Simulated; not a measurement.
# Hybrid functionals on random zinc-blende (Al, Ga, In)P solid solution (64 atoms), part 3 of 4

Aim: see how levels and forces of random zinc-blende (Al, Ga, In)P solid solution (64 atoms) change from semilocal to hybrid functionals, and at what cost.

Kohn-Sham DFT, PBE, PAW (set soft_2), plane waves.

The cell: 11 Ga, 32 P, 10 Al and 11 In. The host structure and its lattice constant were typed by rule, without a check against the phase diagram. Only the Γ point is sampled, in a cell whose shortest periodic width is 11 Å.

So far. Step 7 (Functional PBE0): Forces differ from the reference by 21 meV/Å r.m.s., 3.2 % of their size; the pressure by -1.9 GPa and the gap by +1.4 eV. It took 5.6 min and 23 cycles; the reference's time can't be set against it, since the two runs asked for unlike analyses. Step 8 (Functional PBEsol): Forces differ from the reference by 49 meV/Å r.m.s., 7.5 % of their size; the pressure by -2.6 GPa and the gap by -0.13 eV.

### 9. Functional B3LYP

B3LYP mixes in a fifth of exact exchange at all ranges, with LYP correlation.

This step: Kohn-Sham DFT, B3LYP, PAW (set soft_2), plane waves.

input.yaml

```yaml
crystal:
  lattice:
    - [11.188, 0.0, 0.0]
    - [0.0, 11.188, 0.0]
    - [0.0, 0.0, 11.188]
  atoms:
    [... the 64 atom lines of step 2 ...]
kpoints:
  mp_grid: { grid: [1, 1, 1] }
hamiltonian:
  xc: b3lyp
scf:
  occupations: { method: fixed }
output:
  forces: true
  stress: true
  populations: true
  dos:
    method: { smearing: { sigma: 0.08 } }
    de: 0.1
    projected: { site_lists: { Al: [Al], Ga: [Ga], In: [In], P: [P] } }
  eigenvalues: true
```

The run is started by

```console
dft run input.yaml --threads 4 --pin off --max-ram 15872MiB --backend cpu --events-out ev --progress --plain --runs-dir out
```

Numbers of over 12 decimals in the logs are rounded to 6 here.

Output:

```text
[...]
Crystal: 64 atoms, lattice volume = 1400.417 Å³
Basis set: ecut = 420 eV, 27369 PW (Γ), exchange–correlation on 150×150×150 points (8 copies of the dense FFT grid, shifted against one another)
Bands: 302, of which v1, the nominal top of the filled ones, is band 238 counted from 1 (237 counted from 0)
Symmetry: 1 space group operations
[...]
k-points: 1
[...]
SCF iter   1: F=—  HF=-133118.449325 eV  |F-HF|=—  |Δ(HF+E_count)|=         —  Δρ=5.90e-3  dr2=7.48e-1  ethr=1.77e-3  ⟨swp⟩=14.0  Hψ=1661  notcnv=0
[...]
SCF iter   6: F=—  HF=-133118.186532 eV  |F-HF|=—  |Δ(HF+E_count)|=   8.18e-4  Δρ=8.53e-5  dr2=2.96e-4  ethr=1.09e-6  ⟨swp⟩=7.0  Hψ=798  notcnv=0
SCF iter   7: F=-133118.186547 eV  HF=-133118.186559 eV  |F-HF|=1.20e-5  |Δ(HF+E_count)|=   2.68e-5  Δρ=4.06e-5  dr2=3.64e-5  ethr=6.21e-8  ⟨swp⟩=6.0  Hψ=894  notcnv=0
SCF 1 stopped early in 7 iterations: F = -133118.186547 eV  dr2 = 3.64e-5
[...]
Frozen-core exchange: fock
SCF iter   1: F=—  HF=-133199.364106 eV  |F-HF|=—  |Δ(HF+E_count)|=         —  Δρ=6.34e-3  dr2=2.48e-1  ethr=7.65e-8  ⟨swp⟩=13.0  Hψ=2284  notcnv=0
[...]
SCF iter   7: F=—  HF=-133199.399885 eV  |F-HF|=—  |Δ(HF+E_count)|=   3.26e-3  Δρ=1.22e-4  dr2=1.37e-4  ethr=7.26e-9  ⟨swp⟩=7.0  Hψ=1354  notcnv=0
SCF iter   8: F=-133199.399825 eV  HF=-133199.399827 eV  |F-HF|=1.89e-6  |Δ(HF+E_count)|=   5.83e-5  Δρ=1.47e-5  dr2=6.34e-6  ethr=7.26e-9  ⟨swp⟩=4.0  Hψ=1019  notcnv=0
SCF 2 stopped early in 8 iterations: F = -133199.399825 eV  dr2 = 6.34e-6
[...]
hybrid outer 1: dexx = +1.503e-1 eV, tail = 1.63e-4 eV
[...]
Frozen-core exchange: fock
SCF iter   1: F=—  HF=-133199.397893 eV  |F-HF|=—  |Δ(HF+E_count)|=         —  Δρ=2.79e-5  dr2=1.85e-5  ethr=1.71e-7  ⟨swp⟩=4.0  Hψ=759  notcnv=0
[...]
SCF iter   6: F=—  HF=-133199.397897 eV  |F-HF|=—  |Δ(HF+E_count)|=   2.51e-8  Δρ=6.69e-7  dr2=6.48e-8  ethr=1.44e-11  ⟨swp⟩=7.0  Hψ=898  notcnv=0
SCF iter   7: F=-133199.397897 eV  HF=-133199.397897 eV  |F-HF|=1.95e-9  |Δ(HF+E_count)|=   1.27e-8  Δρ=2.12e-7  dr2=3.53e-9  ethr=1.28e-11  ⟨swp⟩=4.0  Hψ=708  notcnv=0
SCF 3 converged in 7 iterations: F = -133199.397897 eV  dr2 = 3.53e-9
[...]
Free energy (F): -133199.397897 eV
Frozen-core exchange: fock
[...]
Internal energy: -133199.397897 eV  (E = F + TS)
E sigma→0 (E₀):  -133199.397897 eV
Fermi energy:    6.163606 eV
[...]
Σ components = -133199.397897   (vs F -133199.397897, Δ=-2.91e-11)
--- Forces (eV/Å), atoms counted from 1 ---
  atom   1  Ga    -0.35088299    -0.13459704     0.10558325
  atom   2  P     -0.66370556    -0.65400903     1.00840294
  atom   3  Al    -0.14913213    -0.01777909     0.07193183
  atom   4  P     -0.49926069    -1.41089278    -0.77151253
[...]
atom  64  P     -1.82225250    -0.65057050     0.27949893
  max |Σ_I F_I| component: 5.60e-5 eV/Å
--- Stress (GPa, compression-positive) ---
        4.990335      -0.046232      -0.213287
       -0.046232       5.061652       0.073695
       -0.213286       0.073698       5.039491
  P = ⅓ Tr σ = 5.0305 GPa (50.305 kbar)
--- Band table (eV) ---
[...]
--- Löwdin populations: 64 sites ---
  site symbol       q [e]
     0     Ga     12.8714
     1      P      5.2934
     2     Al      2.5374
[...]
63      P      5.1868
  spilling = 0.003656 (of n_electrons = 476.000000)
```

Elapsed: 4.8 min, on 4 threads of Arm Neoverse V1, shared host; peak memory 3.6 GiB.

Forces differ from the reference by 44 meV/Å r.m.s., 6.7 % of their size; the pressure by +0.99 GPa and the gap by +1.2 eV. It took 4.8 min and 22 cycles; the reference's time can't be set against it, since the two runs asked for unlike analyses.

### 10. Other settings

The meta-GGA r2SCAN uses the kinetic energy density as well as the density and its gradient. Changed here: hamiltonian.xc = "r2scan", scf.convergence.dr2_threshold = 1e-06, scf.occupations.method = "gaussian" and scf.occupations.width = 0.001.

This step: Kohn-Sham DFT, r2SCAN, PAW (set soft_2), plane waves.

input.yaml, the sections that differ from step 9:

```yaml
hamiltonian:
  xc: r2scan
scf:
  occupations: { method: gaussian, width: 0.001 }
  convergence: { dr2_threshold: 1.0e-06 }
output:
  forces: true
  stress: true
  populations: true
  dos:
    method: { smearing: { sigma: 0.1 } }
    de: 0.1
    projected: { site_lists: { Al: [Al], Ga: [Ga], In: [In], P: [P] } }
  eigenvalues: true
# crystal, kpoints: as in step 9
```

Output:

```text
Warning: scf.convergence.dr2_threshold = 1e-6 eV is looser than this run's default, which is 1e-7 eV or tighter. The error in the forces grows as the threshold's square root, so leave the key out unless less accurate forces are enough
Warning: output.stress: scf.convergence.dr2_threshold = 1e-6 eV is looser than the 6.4e-9 eV advised for a printed stress (1e-10 eV for each atom of the cell: 64). What an SCF threshold leaves in a stress goes as its square root, and in the free energy as the threshold itself, and one threshold admits the most on a small cell: [...]
[...]
Crystal: 64 atoms, lattice volume = 1400.417 Å³
Basis set: ecut = 500 eV, 35585 PW (Γ), exchange–correlation on 360×360×360 points (64 copies of the dense FFT grid, shifted against one another)
Bands: 302, of which v1, the nominal top of the filled ones, is band 238 counted from 1 (237 counted from 0)
Symmetry: 1 space group operations
[...]
k-points: 1
[...]
SCF iter   1: F=—  HF=-133146.064569 eV  |F-HF|=—  |Δ(HF+E_count)|=         —  Δρ=6.88e-3  dr2=3.78e-1  dr2_τ=4.01e-1  ethr=1.77e-3  ⟨swp⟩=8.0  Hψ=1451  notcnv=0  defer=29
[...]
SCF iter   6: F=—  HF=-133146.684812 eV  |F-HF|=—  |Δ(HF+E_count)|=   4.27e-5  Δρ=2.02e-5  dr2=1.25e-5  dr2_τ=2.03e-7  ethr=1.28e-8  ⟨swp⟩=2.0  Hψ=494  notcnv=0  defer=55
SCF iter   7: F=-133146.684812 eV  HF=-133146.684812 eV  |F-HF|=1.71e-8  |Δ(HF+E_count)|=   6.73e-7  Δρ=6.53e-6  dr2=7.80e-7  dr2_τ=1.30e-8  ethr=2.10e-10  ⟨swp⟩=23.0  Hψ=2284  notcnv=0
SCF 1 converged in 7 iterations: F = -133146.684812 eV  dr2 = 7.80e-7
[...]
SCF converged after 7 iterations
Free energy (F): -133146.684812 eV
[...]
Internal energy: -133146.684812 eV  (E = F + TS)
E sigma→0 (E₀):  -133146.684812 eV
Fermi energy:    7.348185 eV
[...]
Σ components = -133146.684812   (vs F -133146.684812, Δ=0.00e0)
--- Forces (eV/Å), atoms counted from 1 ---
  atom   1  Ga    -0.33316140    -0.13452203     0.09601570
  atom   2  P     -0.67324408    -0.66661259     0.88562736
  atom   3  Al    -0.14758935    -0.01646655     0.06981972
  atom   4  P     -0.45157540    -1.34262563    -0.72559618
[...]
atom  64  P     -1.84157617    -0.63384199     0.28096610
  max |Σ_I F_I| component: 4.59e-5 eV/Å
--- Stress (GPa, compression-positive) ---
        2.225525      -0.046511      -0.211026
       -0.046512       2.292976       0.071187
       -0.211027       0.071187       2.269997
  P = ⅓ Tr σ = 2.2628 GPa (22.628 kbar)
--- Band table (eV) ---
[...]
--- Löwdin populations: 64 sites ---
  site symbol       q [e]
     0     Ga     12.8869
     1      P      5.2872
     2     Al      2.5425
[...]
63      P      5.1761
  spilling = 0.003667 (of n_electrons = 476.000000)
```

Wall time 52 s (4 threads); peak memory 4 GiB; 3.4 min of CPU time.

The program notes that the SCF threshold is loose for forces.

Forces differ from the reference by 28 meV/Å r.m.s., 4.3 % of their size; the pressure by -1.8 GPa and the gap by +0.28 eV. It took 52 s and 7 cycles; the reference's time can't be set against it, since the two runs asked for unlike analyses.

### 11. What each setting buys

Differences are against the plane-wave reference (Kohn-Sham DFT, PBE, PAW (set soft_2), plane waves), whose r.m.s. force component is 0.651 eV/Å. Times are for 4 threads of Arm Neoverse V1, shared host. The reference's time includes grids, which some other runs skip.

| run | Δ force, r.m.s. (meV/Å) | share of r.m.s. force (%) | Δ pressure (GPa) | Δ gap (eV) | cycles | time | host memory (GiB) |
| --- | --- | --- | --- | --- | --- | --- | --- |
| reference | - | - | - | - | 8 | 21 s | 1.6 |
| functional HSE06 | 18.0 | 2.77 | -1.72 | 0.682 | 22 | 5.4 min | 3.6 |
| functional r2SCAN (500 eV) | 27.8 | 4.27 | -1.77 | 0.283 | 8 | 56 s | 4.1 |
| functional LDA | 72.9 | 11.2 | -4.57 | -0.190 | 9 | 21 s | 1.5 |
| functional HSE06, support functions | 17.8 | 2.74 | -1.72 | 0.682 | 14 | 20 min | 10 |
| functional PBE0 | 21.0 | 3.23 | -1.91 | 1.37 | 23 | 5.6 min | 3.6 |
| functional PBEsol | 49.0 | 7.53 | -2.61 | -0.128 | 8 | 19 s | 1.6 |
| functional B3LYP | 43.7 | 6.70 | 0.994 | 1.23 | 22 | 4.8 min | 3.6 |
| hamiltonian.xc = "r2scan", scf.convergence.dr2_threshold = 1e-06, scf.occupations.method = "gaussian" and scf.occupations.width = 0.001 | 27.8 | 4.27 | -1.77 | 0.283 | 7 | 52 s | 4.0 |

### 12. The reference in detail

With the settings judged, the reference run is read for its physics.

Length of the force by element:

| element | coordination | atoms | mean length of the force (eV/Å) | spread | least | most |
| --- | --- | --- | --- | --- | --- | --- |
| Al | all | 10 | 0.375 | 0.176 | 0.163 | 0.699 |
| Ga | all | 11 | 0.376 | 0.151 | 0.182 | 0.638 |
| In | all | 11 | 0.479 | 0.209 | 0.235 | 0.915 |
| P | all | 32 | 1.41 | 0.593 | 0.126 | 2.12 |

Löwdin charges by element (they lack the spilled electrons, 0.025 e an atom on average):

| element | coordination | atoms | mean charge (e) | spread | least | most |
| --- | --- | --- | --- | --- | --- | --- |
| Al | all | 10 | 0.414 | 0.003 | 0.408 | 0.417 |
| Ga | all | 11 | 0.0899 | 0.0035 | 0.0841 | 0.0977 |
| In | all | 11 | 0.316 | 0.0023 | 0.312 | 0.319 |
| P | all | 32 | -0.218 | 0.0677 | -0.337 | -0.0326 |

Charge against the make-up of the first shell:

| Ga neighbours of P | atoms | mean charge (e) |
| --- | --- | --- |
| 0 | 6 | -0.308 |
| 1 | 13 | -0.242 |
| 2 | 9 | -0.18 |
| 3 | 3 | -0.112 |
| 4 | 1 | -0.033 |

Density of states as counts of states in windows of 1 eV (from the Fermi level), total and the larger projections:

| from (eV) | to (eV) | total | P p | Ga p | P s | Al p | In p | Ga s |
| --- | --- | --- | --- | --- | --- | --- | --- | --- |
| -14 | -13 | 10.5 | 0.0 | 0.0 | 0.0 | 0.0 | 0.0 | 0.0 |
| -13 | -12 | 0.1 | 0.0 | 0.0 | 0.1 | 0.0 | 0.0 | 0.0 |
| -12 | -11 | 5.6 | 0.2 | 0.3 | 2.7 | 0.3 | 0.3 | 0.6 |
| -11 | -10 | 32.5 | 1.2 | 2.6 | 16.5 | 2.4 | 2.8 | 2.4 |
| -10 | -9 | 25.7 | 0.2 | 2.4 | 16.0 | 2.1 | 2.7 | 0.3 |
| -9 | -8 | 0.1 | 0.0 | 0.0 | 0.0 | 0.0 | 0.0 | 0.0 |
| -8 | -7 | 0.0 | 0.0 | 0.0 | 0.0 | 0.0 | 0.0 | 0.0 |
| -7 | -6 | 11.7 | 5.5 | 0.4 | 0.2 | 0.4 | 0.4 | 3.3 |
| -6 | -5 | 19.6 | 9.4 | 0.4 | 0.9 | 0.4 | 0.5 | 3.0 |
| -5 | -4 | 18.6 | 9.1 | 0.8 | 1.9 | 0.6 | 0.8 | 1.1 |
| -4 | -3 | 49.7 | 29.3 | 4.8 | 2.3 | 4.1 | 4.7 | 1.2 |
| -3 | -2 | 22.3 | 14.3 | 2.6 | 0.2 | 2.3 | 2.0 | 0.1 |
| -2 | -1 | 43.9 | 32.7 | 4.1 | 0.0 | 3.5 | 3.0 | 0.0 |
| -1 | 0 | 22.0 | 17.2 | 1.6 | 0.0 | 0.9 | 1.9 | 0.0 |
| 0 | 1 | 4.2 | 3.7 | 0.1 | 0.0 | 0.0 | 0.2 | 0.0 |
| 1 | 2 | 17.0 | 1.9 | 1.7 | 4.0 | 2.0 | 1.6 | 2.7 |
| 2 | 3 | 17.4 | 2.8 | 2.3 | 1.5 | 2.2 | 1.8 | 1.4 |
| 3 | 4 | 36.1 | 7.3 | 3.9 | 4.5 | 4.0 | 3.4 | 1.8 |
| 4 | 5 | 39.4 | 9.9 | 7.0 | 0.2 | 6.6 | 6.0 | 1.0 |

The curve was stored every 0.100 eV, coarse against its broadening of 0.08 eV, so these counts are rough.

With fixed occupations the program's Fermi level is the highest filled level; weight inside the gap is the broadening of levels at its edges.

Between -15 and -14 eV lie 209 more states.

The levels nearest the highest filled one (over half full), pooled over k-points and spins:

| level less the highest filled one (eV) | occupation |
| --- | --- |
| -0.942 | 2 |
| -0.928 | 2 |
| -0.902 | 2 |
| -0.0334 | 2 |
| -0.0146 | 2 |
| 0 | 2 |
| 1.54 | 0 |
| 1.56 | 0 |
| 1.58 | 0 |
| 1.65 | 0 |
| 1.65 | 0 |
| 1.75 | 0 |

Valence density in the ac plane at fractional y = 0.000, with atoms of Ga and Al and In within 0.2 Å of it. It is the smooth field of the valence electrons, not physical close to the nuclei.

Ten steps, logarithmic in the rise over the least value, from '_' (0 e/Å³) to '@' (33 e/Å³), each cell a mean:
```
%%++::..__________________..==%%##--..__________________..--**
::::..____________________....::::....____________________..::
______________________________________________________________
__________............____________________..........__________
__________..--====--..__________________....--++==....________
__________::++####++::..________________..::##@@%%--..________
__________::==****++::..________________..::**%%**::..________
__________..::----::..____________________..::::::....________
____________........__________________________________________
......____________________..........____________________......
++--::..__________________..--++++::..__________________..--==
##++--..__________________::**@@@@==..__________________::==##
**++::..__________________..==##**--..__________________::==**
--::....__________________....::::....__________________..::--
..__________________________________________________________..
______________________________________________________________
____________________..________________________________________
______________________________________________________________
______________________________________________________________
______________________________________________________________
______________________________________________________________
......______________________........______________________....
++--..____________________..--++==::..__________________..::==
@@##::..__________________::**@@@@==..__________________..--%%
```
Columns run along a (11.2 Å), rows up along c (11.2 Å). Atoms in or near the plane, at fractional coordinates: Ga at (0.00, 0.00), Al at (0.25, 0.25), In at (0.00, 0.50), In at (0.25, 0.75), Ga at (0.50, 0.00), Al at (0.75, 0.25), Ga at (0.50, 0.50), Ga at (0.75, 0.75).

[end of part 3 of 4]

[Logs are printed without paths, hosts, clocks, repeated set-up lines and the standing remarks that a program may print on its own settings, such as how far it seeks lower states.]

[Hosts, paths, dates, database ids (printed as entryN), source tags and the programs' standing remarks are cut or masked in the printed files.]
